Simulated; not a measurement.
## Simulated STM of Ag(111)-(2x1)-In surface alloy

Wanted: filled- and empty-state images of Ag(111)-(2x1)-In surface alloy.

Main program and level: unnamed code; plane-wave DFT, PBE-D3(BJ), built-in PAW, in the first sound run; inputs show where later runs differ.

**1. Starting point**

The cell holds 8 atoms: 7 Ag and 1 In. Its edges and angles: a = 5.784 Å, b = 2.892 Å, c = 24.384 Å, α = 90.0°, β = 90.0°, γ = 60.0°. Vacuum lies along c.

**2. Relaxing the slab**

The structure is relaxed first, because levels and dipoles at a surface follow the positions of the outer atoms.

The input, input.yaml:

```yaml
crystal:
  lattice:
    - [5.7841334701, 0.0, 0.0]
    - [1.4460333675, 2.504603262, 0.0]
    - [0.0, 0.0, 24.384087803]
  atoms:
    - { symbol: Ag, position: [0.0, 0.0, 0.3485879836] }
    - { symbol: Ag, position: [0.5, 0.0, 0.3485879836] }
    - { symbol: Ag, position: [0.16666667, 0.33333333, 0.4454282928] }
    - { symbol: Ag, position: [0.66666667, 0.33333333, 0.4454282928] }
    - { symbol: Ag, position: [0.33333333, 0.66666667, 0.5422686019] }
    - { symbol: Ag, position: [0.83333333, 0.66666667, 0.5422686019] }
    - { symbol: Ag, position: [0.0, 0.0, 0.6391089111] }
    - { symbol: In, position: [0.5, 0.0, 0.6514120164] }
kpoints:
  mp_grid: { grid: [6, 11, 1] }
hamiltonian:
  xc: pbe
  dispersion: d3bj
scf:
  occupations: { method: fermi_dirac, width: 0.1 }
  convergence: { dr2_threshold: 1.0e-08 }
efield:
  axis: 3
  dipole_correction: true
  ramp_position: 0.97
  ramp_width: 0.06
relax:
  f_tol: 0.015
  max_steps: 90
  constraints: [{ sites: [0, 1, 2, 3] }]
output:
  write_potential: true
  write_density: true
  volumetric_format: npy
```

On the command line:

```bash
$ dft run input.yaml --threads 4 --pin off --max-ram 6144MiB --backend cpu --events-out ev --progress --plain --runs-dir out
```

Numbers of over 12 decimals in the logs are rounded to 6 here.

Output:

```text
Warning: crystal.symmetry: narrowed to the stabiliser of the k-point mesh — unitary ops 2 → 1; excluded 1 operation that carries a point of the 6×11×1 mesh (shift [0, 0, 0]) off the mesh (the run samples exactly the mesh kpoints.mp_grid names, as under crystal.symmetry.detect: false, and its converged state has the mesh's symmetry, not the crystal's; ε∞, the Born charges and the force constants of a linear response (`dielectric:` by the response, `phonons.method: dfpt`) are averaged over those of the crystal's operations that the state keeps within a tolerance, where `mesh_tensors`, `unaveraged_element` or `gamma_mean_max_change_ev_ang2` stands beside them; [rest of the remark cut]
Engine: dft, aarch64-unknown-linux-gnu
Pseudopotentials: kind: paw
Pseudopotential: Ag, paw, valence charge 19, recommended cutoff 420 eV (normal), Ag.paw
Pseudopotential: In, paw, valence charge 13, recommended cutoff 420 eV (normal), In.paw
Functional definition: PBE
  parameter kappa = 0.804
  parameter beta = 0.066725
  exchange = pbe_x(kappa = kappa, mu = beta*pi^2/3)
  correlation = pbe_c(beta = beta)
Crystal: 8 atoms, lattice volume = 353.251 Å³
Basis set: ecut = 420 eV, 6893 PW (Γ), exchange–correlation on 80×40×360 points (8 copies of the dense FFT grid, shifted against one another)
Bands: 88, of which v1, the nominal top of the filled ones, is band 73 counted from 1 (72 counted from 0)
Symmetry: 1 space group operations
k-points: 34 of 66 (time reversal used)
Non-local potential: Ag, projectors of the file, l = 0: 3, l = 1: 2, l = 2: 2, l = 3: 1
Non-local potential: In, projectors of the file, l = 0: 2, l = 1: 2, l = 2: 2, l = 3: 2
PAW form: soft (Blöchl's): semilocal exchange-correlation on the pseudo side does not see the compensation charge
PAW one-centre angular grid: Ag, 590 points (default); XC on 64 Gauss nodes
PAW one-centre angular grid: In, 590 points (default); XC on 64 Gauss nodes
Initial density: superposition of atomic densities (neutral atoms: chi_scale 0, normalization atom), corrected by the library's trained network
Initial wavefunctions: pseudopotential atomic-orbital guess
Functional: x = pbe(κ = 0.804, μ = 0.219515), c = pbe(β = 0.066725)
SCF iter   1: F=—  HF=-58734.175123 eV  |F-HF|=—  |Δ(HF+E_count)|=         —  Δρ=1.17e-3  dr2=6.69e-2  ethr=1.77e-3  p=0.031 e·Å  D=1.59e-2 V/Å  ΔV_dip=-0.39 eV  dr2_dipole=3.50e-2  V_vac-E_F(+/−)=4.00/4.39 eV  ⟨swp⟩=7.4  Hψ=12414  notcnv=0  defer=110
efield: sawtooth ramp at fractional position 0.9700 (set: `efield.ramp_position`, or a place that a band, a saddle search or an elastic batch's reference lends), width 0.0600; the density the first Hamiltonian is built on has a dipole p = 0.031 e·Å; the dipole correction subtracts the counter field D = 1.59e-2 V/Å, which shifts the + side's vacuum level by -0.39 eV against the − side's; the planar-averaged density in the ramp window peaks in size at 4.6e-6 e/Å³
preconditioner: auto → LDOS  [metal: Δε(μ)=0.009 eV  Ē_g=10.123 eV  σ=0.100 eV  W_gap=0.02  n_scr=62 (ndim 8)  ℏωp=18.7 eV  f_vac=0.561  D(μ)=2.97/eV (n_scr^D=8)  β→1.0]
SCF iter   2: F=—  HF=-58734.184533 eV  |F-HF|=—  |Δ(HF+E_count)|=   9.41e-3  Δρ=1.16e-3  dr2=6.80e-3  ethr=4.58e-5  p=0.025 e·Å  D=1.29e-2 V/Å  ΔV_dip=-0.31 eV  dr2_dipole=2.30e-4  V_vac-E_F(+/−)=4.13/4.44 eV  ⟨swp⟩=2.0  Hψ=5231  notcnv=0  defer=173
SCF iter   3: F=—  HF=-58734.183311 eV  |F-HF|=—  |Δ(HF+E_count)|=   1.22e-3  Δρ=4.97e-4  dr2=1.23e-3  ethr=4.66e-6  p=0.026 e·Å  D=1.31e-2 V/Å  ΔV_dip=-0.32 eV  dr2_dipole=2.73e-4  V_vac-E_F(+/−)=4.13/4.45 eV  ⟨swp⟩=2.0  Hψ=5195  notcnv=0  defer=173
SCF iter   4: F=—  HF=-58734.183076 eV  |F-HF|=—  |Δ(HF+E_count)|=   2.35e-4  Δρ=9.10e-5  dr2=5.08e-5  ethr=8.45e-7  p=0.025 e·Å  D=1.28e-2 V/Å  ΔV_dip=-0.31 eV  dr2_dipole=1.68e-5  V_vac-E_F(+/−)=4.14/4.45 eV  ⟨swp⟩=2.5  Hψ=5366  notcnv=0  defer=173
SCF iter   5: F=—  HF=-58734.183086 eV  |F-HF|=—  |Δ(HF+E_count)|=   9.94e-6  Δρ=3.35e-5  dr2=4.76e-6  ethr=3.48e-8  p=0.025 e·Å  D=1.26e-2 V/Å  ΔV_dip=-0.31 eV  dr2_dipole=3.53e-9  V_vac-E_F(+/−)=4.14/4.45 eV  ⟨swp⟩=2.6  Hψ=4574  notcnv=0  defer=173
SCF iter   6: F=—  HF=-58734.183120 eV  |F-HF|=—  |Δ(HF+E_count)|=   3.41e-5  Δρ=8.94e-6  dr2=4.01e-7  ethr=3.26e-9  p=0.024 e·Å  D=1.25e-2 V/Å  ΔV_dip=-0.31 eV  dr2_dipole=6.40e-10  V_vac-E_F(+/−)=4.14/4.45 eV  ⟨swp⟩=2.1  Hψ=4385  notcnv=0  defer=173
SCF iter   7: F=—  HF=-58734.183120 eV  |F-HF|=—  |Δ(HF+E_count)|=   3.07e-7  Δρ=3.29e-6  dr2=5.57e-8  ethr=2.75e-10  p=0.024 e·Å  D=1.25e-2 V/Å  ΔV_dip=-0.31 eV  dr2_dipole=2.62e-9  V_vac-E_F(+/−)=4.14/4.45 eV  ⟨swp⟩=2.1  Hψ=4360  notcnv=0  defer=173
SCF iter   8: F=-58734.183120 eV  HF=-58734.183120 eV  |F-HF|=1.29e-8  |Δ(HF+E_count)|=   4.79e-8  Δρ=8.85e-7  dr2=2.33e-9  ethr=6.85e-12  p=0.024 e·Å  D=1.25e-2 V/Å  ΔV_dip=-0.30 eV  dr2_dipole=1.56e-12  V_vac-E_F(+/−)=4.14/4.45 eV  ⟨swp⟩=9.8  Hψ=19723  notcnv=0
SCF 1 converged in 8 iterations: F = -58734.183120 eV  dr2 = 2.33e-9
  greatest PAW one-centre occupation: 1.000 electrons in one spin orbital (limit 2), on the Ag atom at site 6 (counted from 0), in its partial waves of l = 0
relax step   1: F+E_penalty+E_count = -58734.18312001 eV  Δ(F+E_penalty+E_count) = +0.000e0 eV  max|allowed force component| = 1.448e-1 eV/Å  Δτ_max = 0.0000 Å  (8 SCF iters, accepted)
Initial density: handed on by an earlier stage of this run
Initial wavefunctions: those handed on with the density
iter 1 solved again at ethr=1.36e-6 eV; its pass at ethr=3.10e-3 eV (dr2=1.98e-3 eV) is discarded
SCF iter   1: F=—  HF=-58734.187776 eV  |F-HF|=—  |Δ(HF+E_count)|=         —  Δρ=8.95e-4  dr2=2.34e-3  ethr=1.36e-6  p=0.024 e·Å  D=1.25e-2 V/Å  ΔV_dip=-0.30 eV  dr2_dipole=1.01e-4  V_vac-E_F(+/−)=4.14/4.45 eV  ⟨swp⟩=3.0  Hψ=10382  notcnv=0  defer=196
efield: sawtooth ramp at fractional position 0.9700 (set: `efield.ramp_position`, or a place that a band, a saddle search or an elastic batch's reference lends), width 0.0600; the density the first Hamiltonian is built on has a dipole p = 0.024 e·Å; the dipole correction subtracts the counter field D = 1.25e-2 V/Å, which shifts the + side's vacuum level by -0.30 eV against the − side's; the planar-averaged density in the ramp window peaks in size at 4.9e-7 e/Å³
preconditioner: auto → LDOS  [metal: Δε(μ)=0.030 eV  Ē_g=10.142 eV  σ=0.100 eV  W_gap=0.07  n_scr=62 (ndim 8)  ℏωp=18.7 eV  f_vac=0.560  D(μ)=2.91/eV (n_scr^D=8)  β→1.0]
[...]
SCF iter   3: F=—  HF=-58734.188926 eV  |F-HF|=—  |Δ(HF+E_count)|=   1.86e-4  Δρ=8.57e-5  dr2=5.12e-5  ethr=5.12e-7  p=0.021 e·Å  D=1.09e-2 V/Å  ΔV_dip=-0.27 eV  dr2_dipole=4.90e-7  V_vac-E_F(+/−)=4.18/4.45 eV  ⟨swp⟩=2.0  Hψ=5003  notcnv=0  defer=196
SCF iter   4: F=—  HF=-58734.188919 eV  |F-HF|=—  |Δ(HF+E_count)|=   6.29e-6  Δρ=4.35e-5  dr2=6.42e-6  ethr=3.50e-8  p=0.021 e·Å  D=1.10e-2 V/Å  ΔV_dip=-0.27 eV  dr2_dipole=3.22e-9  V_vac-E_F(+/−)=4.18/4.45 eV  ⟨swp⟩=2.6  Hψ=5126  notcnv=0  defer=196
SCF iter   5: F=—  HF=-58734.188945 eV  |F-HF|=—  |Δ(HF+E_count)|=   2.55e-5  Δρ=9.14e-6  dr2=3.21e-7  ethr=4.40e-9  p=0.021 e·Å  D=1.09e-2 V/Å  ΔV_dip=-0.27 eV  dr2_dipole=3.91e-8  V_vac-E_F(+/−)=4.18/4.45 eV  ⟨swp⟩=2.4  Hψ=5008  notcnv=0  defer=196
SCF iter   6: F=—  HF=-58734.188945 eV  |F-HF|=—  |Δ(HF+E_count)|=   8.75e-8  Δρ=3.42e-6  dr2=6.76e-8  ethr=2.20e-10  p=0.021 e·Å  D=1.09e-2 V/Å  ΔV_dip=-0.27 eV  dr2_dipole=6.77e-9  V_vac-E_F(+/−)=4.18/4.45 eV  ⟨swp⟩=2.9  Hψ=5747  notcnv=0  defer=196
SCF iter   7: F=-58734.188945 eV  HF=-58734.188945 eV  |F-HF|=7.53e-9  |Δ(HF+E_count)|=   1.78e-8  Δρ=8.13e-7  dr2=3.03e-9  ethr=6.85e-12  p=0.021 e·Å  D=1.09e-2 V/Å  ΔV_dip=-0.27 eV  dr2_dipole=4.46e-11  V_vac-E_F(+/−)=4.18/4.45 eV  ⟨swp⟩=7.2  Hψ=19496  notcnv=0
SCF 3 converged in 7 iterations: F = -58734.188945 eV  dr2 = 3.03e-9
relax step   3: F+E_penalty+E_count = -58734.18894512 eV  Δ(F+E_penalty+E_count) = -1.670e-3 eV  max|allowed force component| = 1.740e-2 eV/Å  Δτ_max = 0.0298 Å  (7 SCF iters, accepted)
SCF iter   1: F=—  HF=-58734.189101 eV  |F-HF|=—  |Δ(HF+E_count)|=         —  Δρ=2.06e-4  dr2=1.09e-4  ethr=7.48e-7  p=0.021 e·Å  D=1.09e-2 V/Å  ΔV_dip=-0.27 eV  dr2_dipole=7.70e-7  V_vac-E_F(+/−)=4.18/4.45 eV  ⟨swp⟩=3.1  Hψ=7130  notcnv=0  defer=196
efield: sawtooth ramp at fractional position 0.9700 (set: `efield.ramp_position`, or a place that a band, a saddle search or an elastic batch's reference lends), width 0.0600; the density the first Hamiltonian is built on has a dipole p = 0.021 e·Å; the dipole correction subtracts the counter field D = 1.09e-2 V/Å, which shifts the + side's vacuum level by -0.27 eV against the − side's; the planar-averaged density in the ramp window peaks in size at 5.6e-7 e/Å³
preconditioner: auto → LDOS  [metal: Δε(μ)=0.047 eV  Ē_g=10.146 eV  σ=0.100 eV  W_gap=0.11  n_scr=62 (ndim 8)  ℏωp=18.7 eV  f_vac=0.561  D(μ)=2.92/eV (n_scr^D=8)  β→1.0]
SCF iter   2: F=—  HF=-58734.189082 eV  |F-HF|=—  |Δ(HF+E_count)|=   1.91e-5  Δρ=1.45e-4  dr2=9.63e-5  ethr=7.49e-8  p=0.022 e·Å  D=1.11e-2 V/Å  ΔV_dip=-0.27 eV  dr2_dipole=2.85e-6  V_vac-E_F(+/−)=4.18/4.45 eV  ⟨swp⟩=2.0  Hψ=5731  notcnv=0  defer=196
SCF iter   3: F=—  HF=-58734.189077 eV  |F-HF|=—  |Δ(HF+E_count)|=   4.48e-6  Δρ=2.94e-5  dr2=4.01e-6  ethr=6.59e-8  p=0.022 e·Å  D=1.11e-2 V/Å  ΔV_dip=-0.27 eV  dr2_dipole=4.66e-7  V_vac-E_F(+/−)=4.18/4.45 eV  ⟨swp⟩=2.0  Hψ=4673  notcnv=0  defer=196
SCF iter   4: F=—  HF=-58734.189092 eV  |F-HF|=—  |Δ(HF+E_count)|=   1.45e-5  Δρ=1.59e-5  dr2=8.79e-7  ethr=2.75e-9  p=0.022 e·Å  D=1.11e-2 V/Å  ΔV_dip=-0.27 eV  dr2_dipole=3.07e-8  V_vac-E_F(+/−)=4.18/4.45 eV  ⟨swp⟩=3.1  Hψ=5581  notcnv=0  defer=196
SCF iter   5: F=—  HF=-58734.189092 eV  |F-HF|=—  |Δ(HF+E_count)|=   6.18e-8  Δρ=2.60e-6  dr2=4.42e-8  ethr=6.02e-10  p=0.022 e·Å  D=1.11e-2 V/Å  ΔV_dip=-0.27 eV  dr2_dipole=5.58e-9  V_vac-E_F(+/−)=4.18/4.45 eV  ⟨swp⟩=2.0  Hψ=5004  notcnv=0  defer=196
SCF iter   6: F=-58734.189092 eV  HF=-58734.189092 eV  |F-HF|=1.68e-9  |Δ(HF+E_count)|=   3.35e-8  Δρ=1.18e-6  dr2=7.59e-9  ethr=6.85e-12  p=0.022 e·Å  D=1.11e-2 V/Å  ΔV_dip=-0.27 eV  dr2_dipole=8.00e-10  V_vac-E_F(+/−)=4.18/4.45 eV  ⟨swp⟩=9.2  Hψ=19189  notcnv=0
SCF 4 converged in 6 iterations: F = -58734.189092 eV  dr2 = 7.59e-9
relax step   4: F+E_penalty+E_count = -58734.18909170 eV  Δ(F+E_penalty+E_count) = -1.466e-4 eV  max|allowed force component| = 2.458e-3 eV/Å  Δτ_max = 0.0113 Å  (6 SCF iters, accepted)
NSCF: frozen V_eff on 34 k-points
the band table was solved once a step of the walk had ended and its energy, with any forces and stress, was formed, with the checks that follow a solve (16169 applications of the Hamiltonian). They found nothing against the state; the energy, forces and stress were not computed again (output.eigenvalues in the input reference)
WARN: The output density's exchange-correlation potential varies sharply where the density is thin. Do not read a vacuum level from v_tot or v_xc, or from such a field of the output density. On a cell that repeats whose density bears no net charge and no dipole along the vacuum's axis use v_es (v_loc + v_h of the components); under efield.dipole_correction with no amplitude use v_es + v_field, which holds any externa [...]
SCF converged after 6 iterations
Free energy (F): -58734.189092 eV
Harris-Foulkes:  -58734.189092 eV  (|F-HF|=1.68e-9)
Internal energy: -58734.094454 eV  (E = F + TS)
E sigma→0 (E₀):  -58734.141773 eV
Entropy (-TS):   -0.094638 eV (-11.830 meV/atom)
Fermi energy:    4.138420 eV
Dipole field:    D = 0.011116 V/Å  (p = 0.021701 e·Å, saw-weighted, corrected)
Work function:   Φ+ = 4.1758 eV   Φ− = 4.4469 eV
Levels:          The Fermi level and band energies are counted from a zero that moves with the ramp; work functions are not
--- Per-component energies (eV) ---
  E_band       = -3507.099375
  E_kinetic    = 3934.348969
  E_local      = -226649.127207  (includes V_loc(G=0)·N_el)
  E_nonlocal   = 926.509262
  E_hartree    = 111603.444295
  E_xc         = -1508.930593
  E_vxc        = -1742.770479  (∫ρ·V_xc dr)
  E_paw        = -31468.447946  (= ΣΔE_a)
  E_vpaw       = -3183.408433  (= ΣTr[D̂ρ^β])
  E_aug_tail   = 0.002300  (compensation charges beyond the density's cutoff)
  E_efield     = 0.000121  (sawtooth field / dipole correction)
  E_vefield    = 0.437499  (∫n·V_field dr)
  E_ewald      = 84431.594153
  E_disp       = -3.487806  (pairwise vdW)
  E_smearing   = -0.094638  (= −TS)
  E_closure    = 0.000000  (closes the sum)
  Σ components = -58734.189092   (vs F -58734.189092, Δ=0.00e0)
--- Forces (eV/Å), atoms counted from 1 ---
  atom   1  Ag    -0.00155813     0.00437141    -0.02957984
  atom   2  Ag     0.00080698     0.00082584    -0.02053793
  atom   3  Ag    -0.02254611     0.01529038     0.03628182
  atom   4  Ag     0.02328680    -0.01975266     0.01467891
  atom   5  Ag     0.00177482     0.00010466    -0.00098377
  atom   6  Ag    -0.00245800     0.00180083     0.00063519
  atom   7  Ag     0.00056019    -0.00199070     0.00006941
  atom   8  In     0.00013858    -0.00064237    -0.00059535
  max |Σ_I F_I| component: 3.16e-5 eV/Å
--- Band table (eV; the first three rows and the last of 34) ---
  k-point 0: bands = [... 69 lower, 1.1877, 1.3975, 2.0054, 3.0956, 3.8451, 4.0942, 4.7987, 5.5711, ... 11 higher]
  k-point 1: bands = [... 69 lower, 1.0454, 1.2267, 2.3802, 2.8842, 4.0847, 4.2741, 5.0649, 6.1228, ... 11 higher]
  k-point 2: bands = [... 69 lower, 1.1875, 1.4063, 2.6653, 3.2710, 4.0037, 5.2087, 5.4047, 7.2658, ... 11 higher]
  k-point 33: bands = [... 69 lower, 3.0315, 3.3471, 4.3489, 4.8940, 6.2160, 6.3752, 7.6913, 8.0097, ... 11 higher]
--- Relaxed structure (4 steps of the walk, 4 accepted, 0 SCFs on fresh bases) ---
  F+E_penalty+E_count = -58734.18909170 eV   max|allowed force component| = 2.458e-3 eV/Å
  atoms:
    - { symbol: Ag, position: [0.0, 0.0, 0.348588] }
    - { symbol: Ag, position: [0.500000, 0, 0.348588] }
    - { symbol: Ag, position: [0.166667, 0.33333333, 0.445428] }
    - { symbol: Ag, position: [0.666667, 0.333333, 0.445428] }
    - { symbol: Ag, position: [0.333273, 0.668081, 0.541701] }
    - { symbol: Ag, position: [0.831219, 0.669222, 0.541984] }
    - { symbol: Ag, position: [0.00362938, -0.00842482, 0.641073] }
    - { symbol: In, position: [0.503995, -0.00870669, 0.649523] }
```

The job ended after 2.8 min (4 threads of Arm Neoverse N1, shared host; peak memory 1.4 GiB).

Relaxation path:

```
step  energy less that of the first step (eV)  largest force component (eV/Å)
   1                                   0.0000                          0.1448
   2                                  -0.0042                          0.0756
   3                                  -0.0058                          0.0174
   4                                  -0.0060                          0.0025
```

The atoms that moved most (Å):

```
atom      dx      dy      dz  length
 Ag7   0.009  -0.021   0.048   0.053
 In8   0.011  -0.022  -0.046   0.052
 Ag5   0.002   0.004  -0.014   0.014
 Ag6  -0.009   0.006  -0.007   0.013
```

Numbers from this step:

| Item | Value |
| --- | --- |
| energy at zero smearing | -58734.1418 eV |
| work function, upper face | 4.176 eV |
| work function, lower face | 4.447 eV |
| dipole along the normal | 0.02170 e·Å |
| step between the vacuum levels | -0.2711 eV |

The relaxation took 4 steps and lowered the energy by 0.0060 eV; the largest force on the free atoms ends at 0.0025 eV/Å.

The work function of the upper face is 4.18 eV.

[end of part 1 of 3]

[Logs are printed without paths, hosts, clocks, repeated set-up lines and the standing remarks that a program may print on its own settings, such as how far it seeks lower states.]

[Hosts, paths, dates, database ids (printed as entryN), source tags and the programs' standing remarks are cut or masked in the printed files.]
